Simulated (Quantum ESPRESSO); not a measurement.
# AlSbTe3 (Pm-3m): what a setting does to the phonons, part 2 of 4

Aim: how the phonons of AlSbTe3 (Pm-3m) move with one setting, and at what cost.

Quantum ESPRESSO 7.5; DFT LDA, scalar-relativistic, plane waves, JTH PAW pseudopotentials.

So far. Step 2 (A probe with smearing): No gap opens on this mesh, so smearing is kept; the start stands at -3.7 GPa. Step 4 (Self-consistent run for the response): The cell stands at -0.025 GPa, close enough for phonons. The relaxed cell has a = 5.190 Å (conventional setting).

The structure was built from a prototype and need not be the compound's stable phase.

### 5. Zone-centre response

At q = 0 one unit cell holds all displacements; symmetry groups them into irreducible representations that are solved one by one. With smeared occupations no response to a homogeneous field can be asked.

ph.in reads:

```
phonons
 &inputph
    prefix='x',
    outdir='./tmp',
    fildyn='g.dyn',
    tr2_ph=1.0d-18,
    alpha_mix(1)=0.4,
    nmix_ph=8,
 /
0.000000000000 0.000000000000 0.000000000000
```

Command:

```sh
> OMP_NUM_THREADS=1 mpirun -n 4 ph.x -nk 4 -in ph.in > ph.out
```

Output:

```text
[banners, grids, parts of the stress and lines that vanish by symmetry left out]
[banner, memory and clock lines left out]
Program PHONON v.7.5

     ./tmp/x.save/

     file Sb.upf: wavefunction(s)  0S 0P 4D 0D renormalized
     file Al.upf: wavefunction(s)  3S 0S 3P 0P renormalized
     file Te.upf: wavefunction(s)  0S 0P renormalized

     IMPORTANT: XC functional enforced from input :
     Exchange-correlation= PW
                           (   1   4   0   0   0   0   0)
     Any further DFT definition will be discarded
     Please, verify this is what you really want

     G-vector sticks info

     negative rho (up, down):  1.870E-02 0.000E+00
     Reading collected, re-writing distributed wavefunctions in ./tmp/

     Number and degeneracy of irreps per q-point
       N         xq(1)         xq(2)         xq(3)   N irreps
       1   0.000000000   0.000000000   0.000000000       5
        3   3   3   3   3

     Calculation of q =    0.0000000   0.0000000   0.0000000

     phonons

     bravais-lattice index     =            0
     lattice parameter (alat)  =       9.8071  a.u.
     unit-cell volume          =     943.2495 (a.u.)^3
     number of atoms/cell      =            5
     number of atomic types    =            3
     kinetic-energy cut-off    =      40.0000  Ry
     charge density cut-off    =     200.0000  Ry
     convergence threshold     =      1.0E-18
     beta                      =       0.4000
     number of iterations used =            8
     Exchange-correlation= PW
                           (   1   4   0   0   0   0   0)

     celldm(1)=    9.80714  celldm(2)=    0.00000  celldm(3)=    0.00000
     celldm(4)=    0.00000  celldm(5)=    0.00000  celldm(6)=    0.00000

     crystal axes: (cart. coord. in units of alat)
               a(1) = (  1.0000  0.0000  0.0000 )
               a(2) = (  0.0000  1.0000  0.0000 )
               a(3) = (  0.0000  0.0000  1.0000 )

     reciprocal axes: (cart. coord. in units 2 pi/alat)
               b(1) = (  1.0000  0.0000  0.0000 )
               b(2) = (  0.0000  1.0000  0.0000 )
               b(3) = (  0.0000  0.0000  1.0000 )

     Atoms inside the unit cell:

     Cartesian axes

     site n.  atom      mass           positions (alat units)
        1  Sb    121.7600   tau(    1) = (    0.00000    0.00000    0.00000  )
        2  Al     26.9815   tau(    2) = (    0.50000    0.50000    0.50000  )
        3  Te    127.6000   tau(    3) = (    0.50000    0.50000    0.00000  )
        4  Te    127.6000   tau(    4) = (    0.50000    0.00000    0.50000  )
        5  Te    127.6000   tau(    5) = (    0.00000    0.50000    0.50000  )

     Computing dynamical matrix for
                    q = (   0.0000000   0.0000000   0.0000000 )

     49 Sym.Ops. (with q -> -q+G )

     G cutoff =  487.2531  (  45025 G-vectors)     FFT grid: ( 45, 45, 45)
     G cutoff =  389.8025  (  32231 G-vectors)  smooth grid: ( 40, 40, 40)

     number of k points=    20  Marzari-Vanderbilt smearing, width (Ry)=  0.0200
                       cart. coord. in units 2pi/alat
        k(    1) = (   0.0000000   0.0000000   0.0000000), wk =   0.0092593
        k(    2) = (   0.0000000   0.0000000   0.1666667), wk =   0.0555556
        k(    3) = (   0.0000000   0.0000000   0.3333333), wk =   0.0555556
        [... further k-points left out ...]

     PseudoPot. # 1 for Sb read from file:
     ./pseudo/Sb.upf
     Pseudo is Projector augmented-wave + core cor, Zval = 15.0
     Shape of augmentation charge: BESSEL
     Using radial grid of 1092 points,  6 beta functions with:
                l(1) =   0
                l(2) =   0
                l(3) =   1
                l(4) =   1
                l(5) =   2
                l(6) =   2
     Q(r) pseudized with 0 coefficients

     PseudoPot. # 2 for Al read from file:
     ./pseudo/Al.upf
     Pseudo is Projector augmented-wave + core cor, Zval =  3.0
     Shape of augmentation charge: SINC**2
     Using radial grid of  982 points,  4 beta functions with:
                l(1) =   0
                l(2) =   0
                l(3) =   1
                l(4) =   1
     Q(r) pseudized with 0 coefficients

     PseudoPot. # 3 for Te read from file:
     ./pseudo/Te.upf
     Pseudo is Projector augmented-wave + core cor, Zval =  6.0
     Shape of augmentation charge: SINC**2
     Using radial grid of 1093 points,  4 beta functions with:
                l(1) =   0
                l(2) =   0
                l(3) =   1
                l(4) =   1
     Q(r) pseudized with 0 coefficients

     Mode symmetry, O_h (m-3m)  point group:

     Atomic displacements:
     There are    5 irreducible representations

     Representation     1      3 modes -  To be done

     Representation     2      3 modes -  To be done

     Representation     3      3 modes -  To be done

     Representation     4      3 modes -  To be done

     Representation     5      3 modes -  To be done

     Alpha used in Ewald sum =   1.9000

     negative rho (up, down):  1.870E-02 0.000E+00

     Representation #   1 modes #   1   2   3

     Self-consistent Calculation
      iter #   1   av.it.:   4.7
      thresh= 1.000E-02 alpha_mix =  0.400 |ddv_scf|^2 =  7.268E-08
      iter #   2   av.it.:  13.9
      thresh= 2.696E-05 alpha_mix =  0.400 |ddv_scf|^2 =  2.135E-09
      iter #   3   av.it.:  14.8
      thresh= 4.620E-06 alpha_mix =  0.400 |ddv_scf|^2 =  1.410E-10
      iter #   4   av.it.:  14.9
      thresh= 1.187E-06 alpha_mix =  0.400 |ddv_scf|^2 =  1.473E-11
      iter #   5   av.it.:  15.4
      thresh= 3.838E-07 alpha_mix =  0.400 |ddv_scf|^2 =  2.966E-13
      iter #   6   av.it.:  15.6
      thresh= 5.446E-08 alpha_mix =  0.400 |ddv_scf|^2 =  1.188E-14
      iter #   7   av.it.:  15.3
      thresh= 1.090E-08 alpha_mix =  0.400 |ddv_scf|^2 =  7.702E-16
      iter #   8   av.it.:  15.8
      thresh= 2.775E-09 alpha_mix =  0.400 |ddv_scf|^2 =  3.901E-17
      iter #   9   av.it.:  15.2
      thresh= 6.246E-10 alpha_mix =  0.400 |ddv_scf|^2 =  2.946E-19

     End of self-consistent calculation

     Convergence has been achieved

     Representation #   2 modes #   4   5   6

     Self-consistent Calculation
      iter #   1   av.it.:   3.5
      thresh= 1.000E-02 alpha_mix =  0.400 |ddv_scf|^2 =  2.214E-08
      iter #   2   av.it.:  12.8
      thresh= 1.488E-05 alpha_mix =  0.400 |ddv_scf|^2 =  5.413E-10
      iter #   3   av.it.:  13.9
      thresh= 2.327E-06 alpha_mix =  0.400 |ddv_scf|^2 =  3.149E-11
      iter #   4   av.it.:  14.0
      thresh= 5.612E-07 alpha_mix =  0.400 |ddv_scf|^2 =  4.430E-12
      iter #   5   av.it.:  13.8
      thresh= 2.105E-07 alpha_mix =  0.400 |ddv_scf|^2 =  4.297E-14
[...]
End of self-consistent calculation

     Convergence has been achieved

     Representation #   3 modes #   7   8   9

     Self-consistent Calculation
[...]
End of self-consistent calculation

     Convergence has been achieved

     Representation #   4 modes #  10  11  12

     Self-consistent Calculation
[...]
End of self-consistent calculation

     Convergence has been achieved

     Representation #   5 modes #  13  14  15

     Self-consistent Calculation
      iter #   1   av.it.:   4.2
      thresh= 1.000E-02 alpha_mix =  0.400 |ddv_scf|^2 =  1.283E-08
      iter #   2   av.it.:  12.7
      thresh= 1.133E-05 alpha_mix =  0.400 |ddv_scf|^2 =  1.266E-09
      iter #   3   av.it.:  13.6
      thresh= 3.559E-06 alpha_mix =  0.400 |ddv_scf|^2 =  5.505E-11
      iter #   4   av.it.:  14.1
      thresh= 7.419E-07 alpha_mix =  0.400 |ddv_scf|^2 =  2.019E-13
      iter #   5   av.it.:  14.7
      thresh= 4.493E-08 alpha_mix =  0.400 |ddv_scf|^2 =  3.275E-14
      iter #   6   av.it.:  14.7
      thresh= 1.810E-08 alpha_mix =  0.400 |ddv_scf|^2 =  1.630E-16
      iter #   7   av.it.:  14.6
      thresh= 1.277E-09 alpha_mix =  0.400 |ddv_scf|^2 =  9.234E-19

     End of self-consistent calculation

     Convergence has been achieved

     Number of q in the star =    1
     List of q in the star:
          1   0.000000000   0.000000000   0.000000000

     Diagonalizing the dynamical matrix

     q = (    0.000000000   0.000000000   0.000000000 )

 **************************************************************************
     freq (    1) =      -2.627500 [THz] =     -87.643966 [cm-1]
     freq (    2) =      -2.627500 [THz] =     -87.643966 [cm-1]
     freq (    3) =      -2.627500 [THz] =     -87.643966 [cm-1]
     freq (    4) =      -1.943351 [THz] =     -64.823207 [cm-1]
     freq (    5) =      -1.943351 [THz] =     -64.823207 [cm-1]
     freq (    6) =      -1.943351 [THz] =     -64.823207 [cm-1]
     freq (    7) =      -0.413761 [THz] =     -13.801570 [cm-1]
     freq (    8) =      -0.413761 [THz] =     -13.801570 [cm-1]
     freq (    9) =      -0.413761 [THz] =     -13.801570 [cm-1]
     freq (   10) =       0.020587 [THz] =       0.686718 [cm-1]
     freq (   11) =       0.020587 [THz] =       0.686718 [cm-1]
     freq (   12) =       0.020587 [THz] =       0.686718 [cm-1]
     freq (   13) =       9.582513 [THz] =     319.638240 [cm-1]
     freq (   14) =       9.582513 [THz] =     319.638240 [cm-1]
     freq (   15) =       9.582513 [THz] =     319.638240 [cm-1]
 **************************************************************************

     Mode symmetry, O_h (m-3m)  point group:

     freq (   1-   3) =        -87.6  [cm-1]   --> T_1u G_15  G_4- I
     freq (   4-   6) =        -64.8  [cm-1]   --> T_2u G_25  G_5-
     freq (   7-   9) =        -13.8  [cm-1]   --> T_1u G_15  G_4- I
     freq (  10-  12) =          0.7  [cm-1]   --> T_1u G_15  G_4- I
     freq (  13-  15) =        319.6  [cm-1]   --> T_1u G_15  G_4- I
```

The job ended after 5.6 min (4 MPI ranks of Arm Neoverse V2, shared host; 22 min of CPU time).

This step gave:

```yaml
largest_acoustic_frequency_at_the_zone_centre_before_the_sum_rule: 0.69 cm⁻¹
highest_optical_zone_centre_mode_no_lo_to_term: 319.6 cm⁻¹
lowest_optical_zone_centre_mode: -87.64 cm⁻¹
```

The acoustic modes at Γ come out as far as 0.7 cm⁻¹ from zero, where they should vanish, a small numerical error. The lowest optical mode is imaginary, 88i cm⁻¹, an instability at this level and on this k mesh.

### 6. Modes with the sum rule

A rigid shift of the crystal must cost nothing, but grids and finite bases break this; the acoustic sum rule is imposed before the matrix is diagonalised again.

dynmat.in reads:

```
 &input
    fildyn='g.dyn',
    asr='simple',
    fileig='dynmat.eig',
 /
```

Command:

```sh
> dynmat.x -in dynmat.in > dynmat.out
```

Output:

```text
[banner, memory and clock lines left out]
Program DYNMAT v.7.5

     Reading Dynamical Matrix from file g.dyn
     ...Force constants read
     ...epsilon and Z* not read (not found on file)
     A direction for q was not specified:TO-LO splitting will be absent

     Polarizability (A^3 units)
     multiply by 1.000000 for Clausius-Mossotti correction
         0.000000    0.000000    0.000000
         0.000000    0.000000    0.000000
         0.000000    0.000000    0.000000

     IR activities are in (D/A)^2/amu units

# mode   [cm-1]    [THz]      IR
    1    -87.65   -2.6277    0.0000
    2    -87.65   -2.6277    0.0000
    3    -87.65   -2.6277    0.0000
    4    -64.82   -1.9433    0.0000
    5    -64.82   -1.9433    0.0000
    6    -64.82   -1.9433    0.0000
    7    -13.83   -0.4146    0.0000
    8    -13.83   -0.4146    0.0000
    9    -13.83   -0.4146    0.0000
   10     -0.00   -0.0000    0.0000
   11     -0.00   -0.0000    0.0000
   12     -0.00   -0.0000    0.0000
   13    319.64    9.5825    0.0000
   14    319.64    9.5825    0.0000
   15    319.64    9.5825    0.0000

[end of the log left out, with the tail of the file of modes that dynmat.x writes under the same name]
```

The job ended after 0.47 s (1 thread).

Numbers from this step:

* lowest optical zone-centre mode: -87.65 cm⁻¹

Unit eigenvectors of the mass-weighted matrix after the sum rule; no LO-TO term. The modes at Γ (shares of kinetic energy by element, %) (negative means imaginary):

```
mode  frequency (cm⁻¹)  Sb %  Al %  Te %
   1             -87.6    60     1    39
   2             -87.6    60     1    39
   3             -87.6    60     1    39
   4             -64.8     0     0   100
   5             -64.8     0     0   100
   6             -64.8     0     0   100
   7             -13.8    17    21    62
   8             -13.8    17    21    62
   9             -13.8    17    21    62
  10               0.0    23     5    72
  11               0.0    23     5    72
  12               0.0    23     5    72
  13             319.6     0    73    27
  14             319.6     0    73    27
  15             319.6     0    73    27
```

Displacements in mode 3 (-87.6 cm⁻¹), the largest set to 1:
```
Sb1  0.00 -0.01  1.00
Al2  0.00  0.00  0.28
Te3  0.00  0.01  0.09
Te4  0.00  0.00 -0.55
Te5  0.00  0.01 -0.55
```

Displacements in mode 14 (319.6 cm⁻¹), the largest set to 1:
```
Sb1  0.00  0.00  0.00
Al2  0.00  0.00  1.00
Te3  0.00  0.00 -0.28
Te4  0.00  0.00  0.03
Te5  0.00  0.00  0.03
```

The rule moves no optical mode by more than 0.1 cm⁻¹.

### 7. Self-consistent run for the response, conv_thr 0.0001 Ry

A loose ground state leaves noise in the wavefunctions that the response inherits.

scf.in reads:

```
 &control
    calculation='scf',
    prefix='x',
    outdir='./tmp',
    pseudo_dir='./pseudo',
    tprnfor=.true.,
    tstress=.true.,
 /
 &system
    ibrav=0,
    nat=5,
    ntyp=3,
    ecutwfc=40.0,
    ecutrho=200.0,
    occupations='smearing',
    smearing='mv',
    degauss=0.02,
 /
 &electrons
    conv_thr=1.0d-04,
    mixing_beta=0.7,
    electron_maxstep=100,
 /
ATOMIC_SPECIES
 Sb    121.7600  Sb.upf
 Al     26.9815  Al.upf
 Te    127.6000  Te.upf
CELL_PARAMETERS angstrom
     5.189712757    0.000000000    0.000000000
     0.000000000    5.189712757    0.000000000
     0.000000000    0.000000000    5.189712757
ATOMIC_POSITIONS crystal
 Sb     0.000000000   0.000000000   0.000000000
 Al     0.500000000   0.500000000   0.500000000
 Te     0.500000000   0.500000000   0.000000000
 Te     0.500000000   0.000000000   0.500000000
 Te     0.000000000   0.500000000   0.500000000
K_POINTS automatic
 6 6 6 0 0 0
```

Command:

```sh
> OMP_NUM_THREADS=1 mpirun -n 4 pw.x -nk 4 -in scf.in > scf.out
```

Output:

```text
[banners, grids, parts of the stress and lines that vanish by symmetry left out]
[banner, memory and clock lines left out]
Program PWSCF v.7.5

[...]
kinetic-energy cutoff     =      40.0000  Ry
     charge density cutoff     =     200.0000  Ry
     scf convergence threshold =      1.0E-04
[...]
Exchange-correlation= SLA PW NOGX NOGC
                           (   1   4   0   0   0   0   0)
[...]
48 Sym. Ops., with inversion, found
[...]
number of k points=    20  Marzari-Vanderbilt smearing, width (Ry)=  0.0200
[...]
End of self-consistent calculation
[...]
the Fermi energy is     7.2357 ev
!    total energy              =   -1556.15738046 Ry
[...]
convergence has been achieved in   5 iterations
[...]
atom    1 type  1   force =     0.00000000    0.00000000    0.00000000
     atom    2 type  2   force =     0.00000000    0.00000000    0.00000000
     atom    3 type  3   force =     0.00000000    0.00000000    0.00000000
     atom    4 type  3   force =     0.00000000    0.00000000    0.00000000
     atom    5 type  3   force =     0.00000000    0.00000000    0.00000000
     Total force =     0.000000     Total SCF correction =     0.000000
[...]
total   stress  (Ry/bohr**3)                   (kbar)     P=      -20.24
[...]
XML data file, charge density, pseudopotentials, collected wavefunctions
```

The job ended after 5.5 s (4 MPI ranks; 22 s of CPU time).

### 8. Zone-centre response, conv_thr 0.0001 Ry

It starts from a fresh copy of the ground state of step 7.

Edit ph.in of step 5 so:

```diff
@@ -4,3 +4,3 @@
     outdir='./tmp',
-    fildyn='g.dyn',
+    fildyn='s.dyn',
     tr2_ph=1.0d-18,
```

Command:

```sh
> OMP_NUM_THREADS=1 mpirun -n 4 ph.x -nk 4 -in ph.in > ph.out
```

Output:

```text
[banners, grids, parts of the stress and lines that vanish by symmetry left out]
[banner, memory and clock lines left out]
Program PHONON v.7.5

[...]
Exchange-correlation= PW
                           (   1   4   0   0   0   0   0)
[...]
kinetic-energy cut-off    =      40.0000  Ry
     charge density cut-off    =     200.0000  Ry
     convergence threshold     =      1.0E-18
[...]
Exchange-correlation= PW
                           (   1   4   0   0   0   0   0)
[...]
q = (   0.0000000   0.0000000   0.0000000 )
     49 Sym.Ops. (with q -> -q+G )
     G cutoff =  487.2531  (  45025 G-vectors)     FFT grid: ( 45, 45, 45)
     G cutoff =  389.8025  (  32231 G-vectors)  smooth grid: ( 40, 40, 40)
     number of k points=    20  Marzari-Vanderbilt smearing, width (Ry)=  0.0200
[...]
Mode symmetry, O_h (m-3m)  point group:
[...]
Representation #   1 modes #   1   2   3
[...]
End of self-consistent calculation
     Convergence has been achieved
     Representation #   2 modes #   4   5   6
[...]
End of self-consistent calculation
     Convergence has been achieved
     Representation #   3 modes #   7   8   9
[...]
End of self-consistent calculation
     Convergence has been achieved
     Representation #   4 modes #  10  11  12
[...]
thresh= 1.306E-08 alpha_mix =  0.400 |ddv_scf|^2 =  4.721E-16
      iter #   8   av.it.:  15.6
      thresh= 2.173E-09 alpha_mix =  0.400 |ddv_scf|^2 =  1.676E-17
```

Elapsed: 4.8 min, on 4 MPI ranks.

The run was cut off at its time limit.

### 9. Self-consistent run for the response, conv_thr 1e-06 Ry

Edit scf.in of step 7 so:

```diff
@@ -19,3 +19,3 @@
  &electrons
-    conv_thr=1.0d-04,
+    conv_thr=1.0d-06,
     mixing_beta=0.7,
```

Command:

```sh
> OMP_NUM_THREADS=1 mpirun -n 4 pw.x -nk 4 -in scf.in > scf.out
```

Output:

```text
[banners, grids, parts of the stress and lines that vanish by symmetry left out]
[banner, memory and clock lines left out]
Program PWSCF v.7.5

[...]
kinetic-energy cutoff     =      40.0000  Ry
     charge density cutoff     =     200.0000  Ry
     scf convergence threshold =      1.0E-06
[...]
Exchange-correlation= SLA PW NOGX NOGC
                           (   1   4   0   0   0   0   0)
[...]
48 Sym. Ops., with inversion, found
[...]
number of k points=    20  Marzari-Vanderbilt smearing, width (Ry)=  0.0200
[...]
End of self-consistent calculation
[...]
the Fermi energy is     7.2366 ev
!    total energy              =   -1556.15740958 Ry
[...]
convergence has been achieved in   6 iterations
[...]
atom    1 type  1   force =     0.00000000    0.00000000    0.00000000
     atom    2 type  2   force =     0.00000000    0.00000000    0.00000000
     atom    3 type  3   force =     0.00000000    0.00000000    0.00000000
     atom    4 type  3   force =     0.00000000    0.00000000    0.00000000
     atom    5 type  3   force =     0.00000000    0.00000000    0.00000000
     Total force =     0.000000     Total SCF correction =     0.000000
[...]
total   stress  (Ry/bohr**3)                   (kbar)     P=       -0.98
[...]
XML data file, charge density, pseudopotentials, collected wavefunctions
```

Run time: 6.1 s. Hardware: 4 MPI ranks; 24 s of CPU time.

### 10. Linear response at Γ, conv_thr 1e-06 Ry

It starts from a fresh copy of the ground state of step 9.

ph.in is that of step 8.

Command:

```sh
> OMP_NUM_THREADS=1 mpirun -n 4 ph.x -nk 4 -in ph.in > ph.out
```

Output:

```text
[banners, grids, parts of the stress and lines that vanish by symmetry left out]
[banner, memory and clock lines left out]
Program PHONON v.7.5

[...]
Exchange-correlation= PW
                           (   1   4   0   0   0   0   0)
[...]
kinetic-energy cut-off    =      40.0000  Ry
     charge density cut-off    =     200.0000  Ry
     convergence threshold     =      1.0E-18
[...]
Exchange-correlation= PW
                           (   1   4   0   0   0   0   0)
[...]
q = (   0.0000000   0.0000000   0.0000000 )
     49 Sym.Ops. (with q -> -q+G )
     G cutoff =  487.2531  (  45025 G-vectors)     FFT grid: ( 45, 45, 45)
     G cutoff =  389.8025  (  32231 G-vectors)  smooth grid: ( 40, 40, 40)
     number of k points=    20  Marzari-Vanderbilt smearing, width (Ry)=  0.0200
[...]
Mode symmetry, O_h (m-3m)  point group:
[...]
Representation #   1 modes #   1   2   3
[...]
End of self-consistent calculation
     Convergence has been achieved
     Representation #   2 modes #   4   5   6
[...]
End of self-consistent calculation
     Convergence has been achieved
     Representation #   3 modes #   7   8   9
[...]
End of self-consistent calculation
     Convergence has been achieved
     Representation #   4 modes #  10  11  12
[...]
End of self-consistent calculation
     Convergence has been achieved
     Representation #   5 modes #  13  14  15
[...]
thresh= 3.558E-06 alpha_mix =  0.400 |ddv_scf|^2 =  5.506E-11
      iter #   4   av.it.:  14.5
      thresh= 7.421E-07 alpha_mix =  0.400 |ddv_scf|^2 =  2.020E-13
```

It took 5.3 min on 4 MPI ranks.

The run was cut off at its time limit.

[end of part 2 of 4]

[Host names and launcher messages were left out of these logs when they were recorded.]

[Logs are printed without paths, hosts, clocks, repeated set-up lines and the standing remarks that a program may print on its own settings, such as how far it seeks lower states.]

[Hosts, paths, dates, database ids (printed as entryN), source tags and the programs' standing remarks are cut or masked in the printed files.]
